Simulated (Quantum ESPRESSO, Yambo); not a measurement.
# TeWS (1T monolayer (Janus)): G0W0 with Yambo, start to end, part 2 of 3

How does a plane-wave GW calculation on TeWS (1T monolayer (Janus)) run from the first input to the gap?

Quantum ESPRESSO 7.5 and Yambo 5.3.0; PBE and many-body steps on it, plane waves. Known limits of the many-body steps: not at the basis limit.

So far. Step 2 (Ground state): The gap is indirect, with the least direct gap 0.24 eV higher. Step 3 (Bands along the symmetry lines): The gap is 0.198 eV, as in the run before at this level.

**4. Empty states on the mesh, 6×6×1 mesh, 144 bands**

Level of this step: DFT, PBE with spin-orbit coupling, plane waves, norm-conserving pseudopotentials (Quantum ESPRESSO).

The sums over transitions need many empty states on a uniform mesh; this step solves for them.

File pw.in:

```
&control
  calculation = 'nscf'
  prefix = 'x'
  outdir = 'o'
  pseudo_dir = 'pseudo'
/
&system
  ibrav = 0
  nat = 3
  ntyp = 3
  ecutwfc = 88.0
  nbnd = 144
  force_symmorphic = .true.
  noncolin = .true.
  lspinorb = .true.
/
&electrons
  conv_thr = 1e-9
  electron_maxstep = 80
  diago_full_acc = .true.
  diago_thr_init = 5e-6
/
ATOMIC_SPECIES
  W 183.84 W.upf
  S 32.06 S.upf
  Te 127.6 Te.upf
CELL_PARAMETERS angstrom
  3.3296837682 -0.0000000000 0.0000000000
  -1.6648418841 2.8835907299 0.0000000000
  0.0000000000 0.0000000000 16.0000000000
ATOMIC_POSITIONS crystal
  W 0.0000000000 0.0000000000 0.5114268546
  S 0.3333333333 0.6666666667 0.6032849268
  Te 0.6666666667 0.3333333333 0.3852882187
K_POINTS automatic
  6 6 1 0 0 0
```

On the command line:

```bash
$ OMP_NUM_THREADS=1 mpirun -n 4 pw.x -nk 4 -in pw.in > pw.out
```

The log of the run:

```text
[banner, memory and clock lines left out]
Program PWSCF v.7.5 starts

     Atomic positions and unit cell read from directory:
     o/x.save/

     Message from routine setup:
     using ibrav=0 with symmetry is DISCOURAGED, use correct ibrav instead

     G-vector sticks info

     bravais-lattice index     =            0
     lattice parameter (alat)  =       6.2922  a.u.
     unit-cell volume          =    1036.7002 (a.u.)^3
     number of atoms/cell      =            3
     number of atomic types    =            3
     number of electrons       =        44.00
     number of Kohn-Sham states=          144
     kinetic-energy cutoff     =      88.0000  Ry
     charge density cutoff     =     352.0000  Ry
     Exchange-correlation= PBE
                           (   1   4   3   4   0   0   0)
     Non magnetic calculation with spin-orbit

     celldm(1)=   6.292190  celldm(2)=   0.000000  celldm(3)=   0.000000
     celldm(4)=   0.000000  celldm(5)=   0.000000  celldm(6)=   0.000000

     crystal axes: (cart. coord. in units of alat)
               a(1) = (   1.000000  -0.000000   0.000000 )
               a(2) = (  -0.500000   0.866025   0.000000 )
               a(3) = (   0.000000   0.000000   4.805261 )

     reciprocal axes: (cart. coord. in units 2 pi/alat)
               b(1) = (  1.000000  0.577350 -0.000000 )
               b(2) = (  0.000000  1.154701 -0.000000 )
               b(3) = ( -0.000000 -0.000000  0.208105 )
     Pseudo is Norm-conserving + core correction, Zval = 14.0
     Generated using ONCVPSP code by D. R. Hamann
     Using radial grid of 1396 points, 14 beta functions with:
     Pseudo is Norm-conserving + core correction, Zval =  6.0
     Generated using ONCVPSP code by D. R. Hamann
     Using radial grid of 1146 points, 10 beta functions with:
     Pseudo is Norm-conserving + core correction, Zval = 24.0
     Generated using ONCVPSP code by D. R. Hamann
     Using radial grid of 1324 points, 10 beta functions with:
     W                14.00   183.84000     W ( 1.00)
     S                 6.00    32.06000     S ( 1.00)
     Te               24.00   127.60000     Te( 1.00)

      6 Sym. Ops. (no inversion) found

   Cartesian axes

     site n.     atom                  positions (alat units)
         1        W      tau(   1) = (   0.0000000   0.0000000   2.4575396  )
         2        S      tau(   2) = (  -0.0000000   0.5773503   2.8989416  )
         3        Te     tau(   3) = (   0.5000000   0.2886751   1.8514105  )

     number of k points=     7
                       cart. coord. in units 2pi/alat
        k(    1) = (   0.0000000   0.0000000   0.0000000), wk =   0.0277778
        k(    2) = (   0.0000000   0.1924501   0.0000000), wk =   0.1666667
        k(    3) = (   0.0000000   0.3849002   0.0000000), wk =   0.1666667
        k(    4) = (   0.0000000  -0.5773503   0.0000000), wk =   0.0833333
        k(    5) = (   0.1666667   0.2886751   0.0000000), wk =   0.1666667
        k(    6) = (   0.1666667   0.4811252   0.0000000), wk =   0.3333333
        k(    7) = (   0.3333333   0.5773503   0.0000000), wk =   0.0555556

     Dense  grid:   115651 G-vectors     FFT dimensions: (  40,  40, 192)

     The potential is recalculated from file :
     o/x.save/charge-density

     Starting wfcs are   54 randomized atomic wfcs +   90 random wfcs

     Band Structure Calculation

     End of band structure calculation

          k = 0.0000 0.0000 0.0000 ( 14443 PWs)   bands (ev):

  -156.8849-156.8849-113.7025-113.7025-104.0158-104.0158-103.9747-103.9747
   -71.3064 -71.3064 -42.7029 -42.7029 -35.2047 -35.2047 -35.1514 -35.1514
   -33.7558 -33.7558 -33.7084 -33.7084 -33.6919 -33.6919 -32.9364 -32.9364
   -32.8753 -32.8753 -11.5570 -11.5570 -10.3341 -10.3341  -3.5459  -3.5459
[...]
[... 6 further rows ...]
[...]
k = 0.0000 0.1925 0.0000 ( 14496 PWs)   bands (ev):

  -156.8849-156.8849-113.7026-113.7026-104.0159-104.0159-103.9748-103.9748
[...]
[... 6 further rows ...]
[...]
k = 0.0000 0.3849 0.0000 ( 14464 PWs)   bands (ev):

  -156.8849-156.8849-113.7026-113.7026-104.0161-104.0161-103.9748-103.9748
[...]
[... 6 further rows ...]
    25.4266  25.4621  25.8174  25.8275  26.2930  26.3760  27.1010  27.1558
    27.5291  27.5553  27.8648  27.9561  28.0221  28.0328  28.2293  28.2325

          k = 0.0000-0.5774 0.0000 ( 14442 PWs)   bands (ev):

     [... further k-points ...]

     highest occupied, lowest unoccupied level (ev):     3.0744    3.3149

     XML data file, pseudopotentials, collected wavefunctions
```

Run time: 94 s. Hardware: 4 MPI ranks of Arm Neoverse V2, shared host; peak memory 1.8 GiB; 6.3 min of CPU time.

This step gave:

```yaml
gap: 0.2406 eV
k_of_the_valence_top: 0.3333, 0.3333, 0
k_of_the_conduction_bottom: 0.1667, 0.1667, 0
least_direct_gap: 0.4972 eV
k_points_computed: 7
lowest_point_of_the_top_converged_band_above_the_valence_top: 23.95 eV
```

On this mesh the gap is 0.241 eV. The earlier step found 0.198 eV, so this mesh misses an edge.

**5. Conversion and set-up**

This step: Yambo 5.3.0; conversion and set-up on PBE with spin-orbit coupling, plane waves, norm-conserving pseudopotentials.

The states are converted to the many-body program's format and the q mesh is built.

On the command line:

```bash
$ (cd o/x.save; p2y > p2y.log; mv SAVE ../..); yambo > setup.log
```

The log of the run:

```text
 Yambo, version 5.3.0

 [02] CORE Variables Setup
 =========================

  [02.01] Unit cells
  ==================

  Cell kind             :  HCP
  Atoms in the cell     :  W  S  Te
  number of W  atoms    :  1
  number of S  atoms    :  1
  number of Te atoms    :  1

  List of atomic masses
  Mass of W     :  183.8400
  Mass of S     :  32.06000
  Mass of Te    :  127.6000

  List of atomic coordinates    : [cc]
  W1       :   0.00000   0.00000  15.46331  order 1
  S1       : -0.31461E-09   3.6328       18.241      order 2
  Te1       :   3.14610   1.81640  11.64943  order 3

  Alat factors          :   6.29219   5.44920  30.23562 [a.u.]
  Direct lattice volume :   1036.70    [a.u.]
  Direct lattice vectors:  A[ 1 ]  A[ 2 ]  A[ 3 ]
   A[ 1 ]:  1.000000 -0.000000  0.000000  [iru]
   6.292190 -0.000000  0.000000  [cc]
   A[ 2 ]: -0.500000  1.000000  0.000000  [iru]
  -3.146095  5.449197  0.000000  [cc]
   A[ 3 ]:  0.000000  0.000000  1.000000  [iru]
    0.00000   0.00000  30.23562  [cc]

  Recip. lattice volume :  0.239269 [a.u.]
  Recip. lattice vectors:  B[ 1 ]  B[ 2 ]  B[ 3 ]
   B[ 1 ]:  1.000000  0.500000  0.000000  [iku]
   0.998569  0.576524 -0.000000  [cc]
   B[ 2 ]:  0.000000  1.000000  0.000000  [iku]
   0.000000  1.153048 -0.000000  [cc]
   B[ 3 ]:  0.000000  0.000000  1.000000  [iku]
  -0.000000 -0.000000  0.207807  [cc]

  [02.02] Symmetries
  ==================

  Inversion symmetry    : yes
  Spatial inversion     : no
  Inversion index       :   7
  K-space Time-reversal : yes
  Magnetic symmetries   : no
  Time-reversal derived K-space symmetries:   7  12
  Group table correct   : yes
  Symmetries units      :  [cc]

   [S  1]:   1.0000       0.0000       0.0000      0.64723E-16   1.0000       0.0000       0.0000       0.0000       1.0000
   [S  2]: -0.500000  0.866025  0.000000 -0.866025 -0.500000  0.000000  0.000000  0.000000  1.000000
   [S  3]: -0.500000 -0.866025  0.000000  0.866025 -0.500000  0.000000  0.000000  0.000000  1.000000
   [S  4]:  -1.0000       0.0000       0.0000      0.98269E-16   1.0000       0.0000       0.0000       0.0000       1.0000
   [S  5]:  0.500000  0.866025  0.000000  0.866025 -0.500000  0.000000  0.000000  0.000000  1.000000
   [S  6]:  0.500000 -0.866025  0.000000 -0.866025 -0.500000  0.000000  0.000000  0.000000  1.000000
   [S* 7]:  -1.0000      -0.0000      -0.0000     -0.64723E-16  -1.0000      -0.0000      -0.0000      -0.0000      -1.0000
   [S* 8]:  0.500000 -0.866025 -0.000000  0.866025  0.500000 -0.000000 -0.000000 -0.000000 -1.000000
   [S* 9]:  0.500000  0.866025 -0.000000 -0.866025  0.500000 -0.000000 -0.000000 -0.000000 -1.000000
   [S*10]:   1.0000      -0.0000      -0.0000     -0.98269E-16  -1.0000      -0.0000      -0.0000      -0.0000      -1.0000
   [S*11]: -0.500000 -0.866025 -0.000000 -0.866025  0.500000 -0.000000 -0.000000 -0.000000 -1.000000
[...]
K/Q-points units:
  rlu = crystal or reduced units; cc = cartesian coordinates; iku = interal k-units

  K [1]          [rlu]:  0.000000  0.000000  0.000000
         WF components:  14443
  K [2]          [rlu]:  0.000000  0.166667  0.000000
         WF components:  14496
  K [3]          [rlu]:  0.000000  0.333333  0.000000
         WF components:  14464
  K [4]          [rlu]:  0.000000 -0.500000  0.000000
         WF components:  14442
  K [5]          [rlu]:  0.166667  0.166667  0.000000
         WF components:  14475
  K [6]          [rlu]:  0.166667  0.333333  0.000000
         WF components:  14442
  K [7]          [rlu]:  0.333333  0.333333  0.000000
         WF components:  14430

  [02.05] Energies & Occupations
  ==============================

  [X] === General ===
  [X] Electronic Temperature                        :  0.000000  0.000000 [eV K]
  [X] Bosonic    Temperature                        :  0.000000  0.000000 [eV K]
  [X] Finite Temperature mode                       : no
  [X] El. density                                   :  0.28642E+24 [cm-3]
  [X] Fermi Level                                   :  3.074376 [eV]

  [X] === Gaps and Widths ===
  [X] Conduction Band Min                           :  0.240566 [eV]
  [X] Valence Band Max                              :  0.000000 [eV]
  [X] Filled Bands                                  :   44
  [X] Empty Bands                                   :   45  144
  [X] Direct Gap                                    :  0.497221 [eV]
  [X] Direct Gap localized at k                     :   7
  [X] Indirect Gap                                  :  0.240566 [eV]
  [X] Indirect Gap between kpts                     :   7   5
  [X] Last valence band width                       :  0.967615 [eV]
  [X] 1st conduction band width                     :  1.199094 [eV]

  E @ K [1]:  [eV]
  -159.9592 -159.9592 -116.7769 -116.7769 -107.0901 -107.0901 -107.0491 -107.0491
[...]
occ @ K [1]
[...]
E @ K [2]:  [eV]
[...]
occ @ K [2]
[...]
E @ K [3]:  [eV]
[...]
occ @ K [3]
[...]
E @ K [4]:  [eV]
[...]
occ @ K [4]
[...]
E @ K [5]:  [eV]
[...]
occ @ K [5]
[...]
E @ K [6]:  [eV]
[...]
occ @ K [6]
[...]
E @ K [7]:  [eV]
[...]
occ @ K [7]
[...]
0.000000  0.000000  0.000000  0.000000  0.000000  0.000000  0.000000  0.000000
   0.000000  0.000000  0.000000  0.000000  0.000000  0.000000  0.000000  0.000000

 [03] Transferred momenta grid and indexing
 ==========================================

 IBZ Q-points                                      :   7
 BZ  Q-points                                      :   36

 K/Q-points units:
 rlu = crystal or reduced units; cc = cartesian coordinates; iku = interal k-units

 Q [1]          [rlu]:  0.000000  0.000000  0.000000
 Q [2]          [rlu]:  0.12456E-16  0.16667       0.0000
 Q [3]          [rlu]:  0.24912E-16  0.33333       0.0000
 Q [4]          [rlu]: -0.37368E-16 -0.50000       0.0000
 Q [5]          [rlu]:  0.166667  0.166667  0.000000
 Q [6]          [rlu]:  0.166667  0.333333  0.000000
 Q [7]          [rlu]:  0.333333  0.333333  0.000000

  [03.01] X indexes
  =================

   [03.01.01] Sigma indexes
   ========================

 [06] Game Over & Game summary
```

[end of part 2 of 3]

[Paths, hosts, dates, memory and timing lines, banners, echoed tables and standing remarks are left out of the program output.]

[Logs are printed without paths, hosts, clocks, repeated set-up lines and the standing remarks that a program may print on its own settings, such as how far it seeks lower states.]

[Runs of the session that timed out or met a known fault of the program may be left out.]

[Hosts, paths, dates, database ids (printed as entryN), source tags and the programs' standing remarks are cut or masked in the printed files.]
